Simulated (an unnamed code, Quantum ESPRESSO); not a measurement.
# Ballistic conductance of 12 planar junctions in two codes

Do pwcond's layer matching and a second code's give the same conductance at the Fermi level?

Set-up. Quantum ESPRESSO 7.5 (pw.x, pwcond.x; lead and junction from one periodic cell, ewind 4 Ry, epsproj 1e-5, nz1 7) and the unnamed code (PAW) on the same atoms and the same mesh across the current. Geometries are as built. G counts both spins, in G₀ = 2e²/h = 77.48 µS.

Results:

| junction | level of pw.x | lead channels per spin | pwcond (G₀) | unnamed code (G₀) | ratio | area over G (fΩ m²) |
| --- | --- | --- | --- | --- | --- | --- |
| 1 layer of Nb in Na(110), on the host's sites | LDA, GBRV ultrasoft | 0.90 | 0.216 | 0.217 | 0.99 | 7.46 |
| 1 layer of Pt in K(100), on the host's sites | PBE, GBRV ultrasoft | 1.23 | 0.201 | 0.269 | 0.75 | in doubt |
| vacuum gap of 6.0 Å between two Ca(100) faces | PBE, GBRV ultrasoft | 1.10 | 0.172 | 0.167 | 1.03 | 11.4 |
| vacuum gap of 4.5 Å between two Al(111) faces | PBE, GBRV ultrasoft | 1.34 | 0.168 | 0.164 | 1.02 | 5.44 |
| 1 layer of Li in Pt(111), on the host's sites | PBE, GBRV ultrasoft | 2.14 | 0.164 | 0.164 | 1.00 | 5.36 |
| vacuum gap of 4.0 Å between two Al(100) faces | PBE, GBRV ultrasoft | 1.56 | 0.163 | 0.179 | 0.91 | 6.47 |
| vacuum gap of 7.0 Å between two K(110) faces | PBE, GBRV ultrasoft | 0.90 | 0.163 | 0.162 | 1.01 | 15.6 |
| 1 layer of LiF(001) between Al(100) leads | PBEsol, GBRV ultrasoft | 1.70 | 0.158 | 0.134 | 1.18 | 6.65 |
| vacuum gap of 3.5 Å between two W(110) faces | PBE, JTH PAW | 0.80 | 0.156 | 0.158 | 0.99 | 5.9 |
| 1 layer of NaF(001) between Nb(100) leads ‡ | PBE, GBRV ultrasoft | 2.73 | 0.138 | 0.123 | 1.12 | 10.3 |
| vacuum gap of 6.0 Å between two Na(110) faces | LDA, GBRV ultrasoft | 0.91 | 0.124 | 0.126 | 0.99 | 13 |
| 1 layer of LiF(001) between Ag(100) leads | PBEsol, GBRV ultrasoft | 0.92 | 0.0947 | 0.0945 | 1.00 | 11.7 |

**Answer.** The conductance spans 0.0947 to 0.216 G₀. The codes agree within 5 % on 8 and within 15 % on 10 of 12 junctions; the widest gap is a ratio of 0.75 (1 layer of Pt in K(100), on the host's sites), where at least one of the two values is off. By hand, for the first row: A/G = 12.473e−20 m² / (0.216 × 7.748e−5 S) = 7.46 fΩ m².

What the numbers leave out: ‡ marks rows that fail one of these tests: mean channel counts within 15 %, counts alike on 88 % of the mesh's weight, T within a factor of two, a step under 100 meV across the lead's period. They stay in the counts above, and unmarked rows can lie close to these limits. Rows without a moment ran or ended unpolarised, and spin-orbit coupling is left out. Leads are short, and the mesh across the current differs between rows and was not tested: the channel count of one lead shows how much it matters. For early runs T was read anew from pwcond's own table, since our parser had counted it twice. Vacuum gaps count between atomic planes. Rows were grouped by the size of G.

Measured cost of this study's runs, whether or not they are used above:

| program | run | level | formula | atoms | k-mesh | cutoff | hardware | runs | wall time |
| --- | --- | --- | --- | --- | --- | --- | --- | --- | --- |
| unnamed code | SCF and transmission | LDA | Na13Nb | 14 | 7×8×1 | 420 eV | 4 threads of Arm Neoverse V2, shared host | 1 | 65 s |
| unnamed code | SCF and transmission | PBE | K13Pt | 14 | 5×5×1 | 420 eV | 4 threads of Arm Neoverse N1, shared host | 1 | 9.8 min |
| unnamed code | SCF and transmission | PBE | Ca; Al | 12 | 6×6×1 to 8×8×1 | 420 eV | 2 threads of Arm Neoverse N1, shared host | 2 | 30 s to 2.8 min each |
| unnamed code | SCF and transmission | PBE | Al | 18 | 10×10×1 | 420 eV | 2 threads of AMD EPYC 9R45 (Zen 5), shared host | 1 | 5.5 s |
| unnamed code | SCF and transmission | PBE | LiPt20 | 21 | 10×10×1 | 420 eV | 8 threads of Arm Neoverse N1, shared host | 1 | 25 s |
| unnamed code | SCF and transmission | PBE | K; W | 12 to 16 | 6×7×1 to 9×10×1 | 420 eV | 4 threads of Arm Neoverse V2, shared host | 2 | 39 s to 4.4 min each |
| unnamed code | SCF and transmission | PBEsol | LiAl13F | 15 | 8×8×1 | 420 eV | 2 threads of Arm Neoverse N1, shared host | 1 | 24 s |
| unnamed code | SCF and transmission | PBE | NaNb21F | 23 | 7×7×1 | 420 eV | 4 threads of Arm Neoverse V1, shared host | 1 | 37 s |
| unnamed code | SCF and transmission | LDA | Na | 12 | 7×8×1 | 420 eV | 2 threads of Arm Neoverse N1, shared host | 1 | 4.2 min |
| unnamed code | SCF and transmission | PBEsol | LiAg17F | 19 | 8×8×1 | 420 eV | 4 threads of Arm Neoverse V1, shared host | 1 | 34 s |

Each time is that of one step. Some steps read the files of earlier runs, which need not all be listed here.
